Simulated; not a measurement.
# linear Ti chain, moments started antiparallel under tension and compression, part 3 of 3

Does stretching change the magnetism or the channel count of the linear Ti chain, moments started antiparallel?

DFT PBE, plane waves, PAW; relaxation of a chain's period (the session's first sound run).

So far, conductance of the lead as this run defines it (G₀): step 3 (the chain at a fixed length, period over the relaxed period …) 5.43; step 6 (period over the relaxed period 1, k-mesh 1×1×18) 5.00; step 7 (period over the relaxed period 1.04, k-mesh 1×1×18) 5.00; step 8 (period over the relaxed period 1.08, k-mesh 1×1×17) 4.99; step 10 (period over the relaxed period 1.2, k-mesh 1×1×15) 2.35. Also absolute moment (μB): step 3 1.20; step 7 1.52; step 8 1.84; step 10 3.13.

In doubt: too few empty bands were carried (step 9), so the values of those runs are not to be relied on.

### 11. The chain at a fixed length, period over the relaxed period 1.3, k-mesh 1×1×14

Level of this step: DFT PBE, plane waves, PAW; channels and complex bands of a perfect chain.

The period is set to 1.3 times the relaxed one: longer bonds narrow the bands.

The cell differs from the one that the last finished run ended in (c 5.372 → 5.820 Å).

input.yaml reads:

```yaml
crystal:
  lattice:
    - [7.5, 0.0, 0.0]
    - [0.0, 7.5, 0.0]
    - [0.0, 0.0, 5.8200994768]
  atoms:
    - { symbol: Ti, position: [0.5, 0.5, 0.0], spin: 2.0 }
    - { symbol: Ti, position: [0.5, 0.5, 0.5], spin: -2.0 }
magnetization:
  spin_polarized: true
kpoints:
  mp_grid: { grid: [1, 1, 14] }
scf:
  occupations: { method: fermi_dirac, width: 0.05 }
hamiltonian:
  xc: pbe
output:
  transmission:
    e_range: [-2, 2]
    de: 0.035
    kmesh: [1, 1]
    reduced_basis: true
    leads: [[0, 0]]
  stress: true
```

The run is started by

```bash
$ dft run input.yaml --threads 4 --pin off --max-ram 8192MiB --backend cpu --events-out ev --progress --plain --runs-dir out
```

Numbers of over 12 decimals in the logs are rounded to 6 here.

The log of the run:

```text
[...]
Crystal: 2 atoms, lattice volume = 327.381 Å³
Basis set: ecut = 420 eV, 6411 PW (Γ)
Bands: 18, of which v1, the nominal top of the filled ones, is band 12 counted from 1 (11 counted from 0)
Symmetry: 16 space group operations
[...]
k-points: 8 of 14
[...]
Starting moments: Σ|m| = 4 μB on 2 of 2 sites
[...]
--- Transmission ---
  basis      : 497 plane waves across, 8 finite elements along
  points     : 1, standing for a mesh of 1 x 1
[...]
crystal 0  : Ti2, at the sites [0, 0], period 5.8201 Å: whole cells are its period
[...]
filled         : 0.0 meV under the level at which it is neutral
    channels       : 0.000000e0 up, 0.000000e0 down
[...]
slowest decay  : 0.0687 /Å at (0.0000, 0.0000)
[key lines of the parts left out:]
SCF converged after 2 iterations
Magnetization: -0.0000 μB (12.0000 up, 12.0000 down)
Free energy (F): -4991.403906 eV
Fermi energy:    -1.420640 eV
P = ⅓ Tr σ = -0.6723 GPa (-6.723 kbar)
```

The job ended after 3 min (4 threads of Arm Neoverse V1, shared host; peak memory 0.84 GiB; 11 min of CPU time).

At the computed energy nearest the Fermi level there are 0 spin-up and 0 spin-down channels, and the thermal average gives 0.0258 G₀. The change of length costs 0.817 eV a cell and leaves an absolute moment of 4.21 μB a cell.

For the conductance of the lead as this run defines it, step 3 gave 5.43 G₀; this run, with period over the relaxed period 1.3 and k-mesh 1×1×14, gives 0.0258 G₀ (-100 %).

### 12. The series together

Times are for 4 threads of Arm Neoverse V1, shared host. Results by setting:

| no. | period over the relaxed period | conductance of the lead as this run defines it (G₀) | absolute moment (μB) | energy at zero smearing less the lowest (eV) | time | memory (GiB) |
| --- | --- | --- | --- | --- | --- | --- |
| 1 | 0.88 | 5.430 | 1.196 | 0.5901 | 36 s | 0.54 |
| 2 | 0.92 | 5.001 | 1.617 | 0.2245 | 77 s | 0.65 |
| 3 | 0.96 | 5.006 | 1.504 | 0.04483 | 77 s | 0.65 |
| 4 | 1 | 5.000 | 1.528 | 0 | 85 s | 0.68 |
| 5 | 1.04 | 4.997 | 1.519 | 0.04889 | 91 s | 0.67 |
| 6 | 1.08 | 4.993 | 1.841 | 0.1580 | 1.9 min | 0.65 |
| 7 | 1.13 | 2.515 | 6.074 | 0.2691 | 3 min | 0.68 |
| 8 | 1.2 | 2.352 | 3.133 | 0.5990 | 2.8 min | 0.92 |
| 9 | 1.3 | 0.02578 | 4.211 | 0.8174 | 3 min | 0.84 |

### 13. A varied input

This step: DFT PBE, plane waves, PAW; channels and complex bands of a perfect chain; changed: basis.ecutwfc = "58.8 Ry", crystal.symmetry = {"detect": false}.

The atoms of the run at the relaxed period are kept and the input is varied, to see whether the result depends on it.

input.yaml, the sections that differ from step 11:

```yaml
crystal:
  lattice:
    - [7.5, 0.0, 0.0]
    - [0.0, 7.5, 0.0]
    - [0.0, 0.0, 4.4769995975]
  atoms:
    - { symbol: Ti, position: [0.5, 0.5, 0.0], spin: 2.0 }
    - { symbol: Ti, position: [0.5, 0.5, 0.5], spin: -2.0 }
  symmetry: { detect: false }
kpoints:
  mp_grid: { grid: [1, 1, 18] }
basis:
  ecutwfc: "58.8 Ry"
# magnetization, scf, hamiltonian, output: as in step 11
```

The log of the run:

```text
[...]
Crystal: 2 atoms, lattice volume = 251.831 Å³
Basis set: ecut = 800.014756 eV, 12921 PW (Γ)
Bands: 18, of which v1, the nominal top of the filled ones, is band 12 counted from 1 (11 counted from 0)
Symmetry: 1 space group operations
k-points: 10 of 18 (time reversal used)
[...]
Starting moments: Σ|m| = 4 μB on 2 of 2 sites
[...]
SCF iter   1: F=—  HF=-4989.636051 eV  |F-HF|=—  |Δ(HF+E_count)|=         —  Δρ=3.01e-2 (↑3.01e-2 ↓3.01e-2)  dr2=5.81e0  dr2_m=1.31e0  M=0.002 μB ∫|m|=1.611 μB  β_m=0.30  ethr=3.10e-3  ⟨swp⟩=6.1  Hψ=1726  notcnv=0
[...]
SCF iter  17: F=-4992.235500 eV  HF=-4992.235500 eV  |F-HF|=1.16e-9  |Δ(HF+E_count)|=   1.11e-8  Δρ=8.88e-7 (↑8.88e-7 ↓3.93e-7)  dr2=1.19e-9  dr2_m=6.10e-10  M=1.527 μB ∫|m|=1.527 μB  ethr=2.83e-11  ⟨swp⟩=1.8  Hψ=1070  notcnv=0
SCF 1 converged in 17 iterations: F = -4992.235500 eV  dr2 = 1.19e-9
[...]
transmission: 16 of 96 steps passed
transmission: 24 of 96 steps passed
[...]
transmission: 96 of 96 steps passed
SCF converged after 17 iterations
Magnetization: 1.5270 μB (12.7635 up, 11.2365 down)
Absolute magnetization: 1.5273 μB (∫|ρ↑−ρ↓|, with the PAW one-centre terms)
[...]
Per-site moments (μB) at R_I (Å): [(0.417150, 0.923381), (0.417117, 0.923381)]
Free energy (F): -4992.235500 eV
[...]
Internal energy: -4992.193459 eV  (E = F + TS)
E sigma→0 (E₀):  -4992.214479 eV
Entropy (-TS):   -0.042042 eV (-21.021 meV/atom)
Fermi energy:    -1.056698 eV
[...]
--- Stress (GPa, compression-positive) ---
       -0.393207      -0.000000       0.000000
       -0.000000      -0.393207      -0.000000
        0.000000      -0.000000      -0.070627
  P = ⅓ Tr σ = -0.2857 GPa (-2.857 kbar)
--- Band table (eV; the first three rows and the last of 20) ---
  k-point 0 ↑: bands = [... 8 lower, -3.6955, -2.6543, -2.6543, -2.4000, -1.3481, -1.2554, 0.0050, 0.0050, ... 2 higher]
  k-point 1 ↑: bands = [... 8 lower, -3.6530, -2.6309, -2.6309, -2.3692, -1.3357, -1.2436, 0.0040, 0.0040, ... 2 higher]
  k-point 2 ↑: bands = [... 8 lower, -3.5286, -2.5610, -2.5610, -2.2752, -1.2989, -1.2081, -0.0022, -0.0022, ... 2 higher]
  k-point 9 ↓: bands = [... 8 lower, -0.9559, -0.9559, -0.6657, -0.6657, -0.6656, -0.6656, 0.1520, 0.1520, ... 2 higher]
--- Transmission ---
  basis      : 949 plane waves across, 8 finite elements along
  points     : 1, standing for a mesh of 1 x 1
[...]
crystal 0  : Ti2, at the sites [0, 0], period 4.4770 Å: whole cells are its period
[...]
filled         : 5.3 meV over the level at which it is neutral
    channels       : 6.000000e0 up, 4.000000e0 down
[...]
```

Wall time 70 s (4 threads); peak memory 0.92 GiB; 4.2 min of CPU time.

This step gave:

```yaml
energy_at_zero_smearing: -4992.2145 eV
total_moment: 1.527 μB
absolute_moment: 1.527 μB
channels_at_the_energy_nearest_the_fermi_level_spin_up: 6
channels_at_the_energy_nearest_the_fermi_level_spin_down: 4
conductance_of_the_lead_as_this_run_defines_it: 5.000 G₀
```

The open channels of the lead by energy, zero at the Fermi level:

| energy (eV) | spin up | spin down |
| --- | --- | --- |
| -2.000 | 1 | 1 |
| -1.790 | 1 | 1 |
| -1.615 | 1 | 1 |
| -1.405 | 3 | 1 |
| -1.195 | 4 | 3 |
| -0.985 | 4 | 3 |
| -0.810 | 4 | 4 |
| -0.600 | 4 | 4 |
| -0.390 | 4 | 4 |
| -0.215 | 5 | 4 |
| -0.005 | 6 | 4 |
| 0.205 | 6 | 4 |
| 0.415 | 6 | 6 |
| 0.590 | 6 | 6 |
| 0.800 | 6 | 6 |
| 1.010 | 6 | 6 |
| 1.185 | 4 | 6 |
| 1.395 | 4 | 6 |
| 1.605 | 2 | 4 |
| 1.815 | 2 | 4 |

Site moment by atom:

| atom | site moment (μB) |
| --- | --- |
| Ti1 | 0.417 |
| Ti2 | 0.417 |

It took 70 s against 85 s for the run it varies, and the conductance is 5.00 G₀ against 5.00 G₀.

The two runs compared:

| quantity | this run | the run it varies | difference |
| --- | --- | --- | --- |
| total moment (μB) | 1.5270 | -1.5273 | 3.05 |
| absolute moment (μB) | 1.5273 | 1.5277 | -3.9e-4 |
| channels at the energy nearest the Fermi level, spin up | 6 | 4 | 2 |
| channels at the energy nearest the Fermi level, spin down | 4 | 6 | -2 |

The total moment changes sign: 1.53 μB against -1.53 μB.

### 14. What came out

* relaxed cell length: 4.477 Å
* conductance at period × 0.88: 5.43 G₀
* conductance at period × 1.0: 5.00 G₀
* conductance at period × 1.13: 2.51 G₀
* conductance at period × 1.3: 0.0258 G₀
* absolute moment at period × 0.88: 1.20 μB
* absolute moment at period × 1.0: 1.53 μB
* absolute moment at period × 1.3: 4.21 μB

**Reading.** The moment is 1.20 μB at the shortest period and 4.21 μB at the longest; it jumps by 4.23 μB between two neighbouring lengths, a change of magnetic state rather than a smooth growth. The conductance goes from 5.43 G₀ at the shortest period to 0.0258 G₀ at the longest, while the magnetic state changes too. The relaxation ended on 0.00 μB and the later run at its final period on 1.53 μB; the two differ in mesh and start, so the moment is sensitive to these here. At the relaxed period it is a straight line with bonds of 2.24 Å, as the straight start enforces by symmetry. Transport is coherent and elastic here: the atoms are frozen, so scattering by vibrations plays no part. No search over magnetic orders was made; another may lie lower. Conductances of a perfect chain off the multiples of half a G0 come from band edges within the thermal window; the square box also splits pairs of bands that an isolated chain keeps degenerate, which moves such edges.

[Logs are printed without paths, hosts, clocks, repeated set-up lines and the standing remarks that a program may print on its own settings, such as how far it seeks lower states.]

[Hosts, paths, dates, database ids (printed as entryN), source tags and the programs' standing remarks are cut or masked in the printed files.]
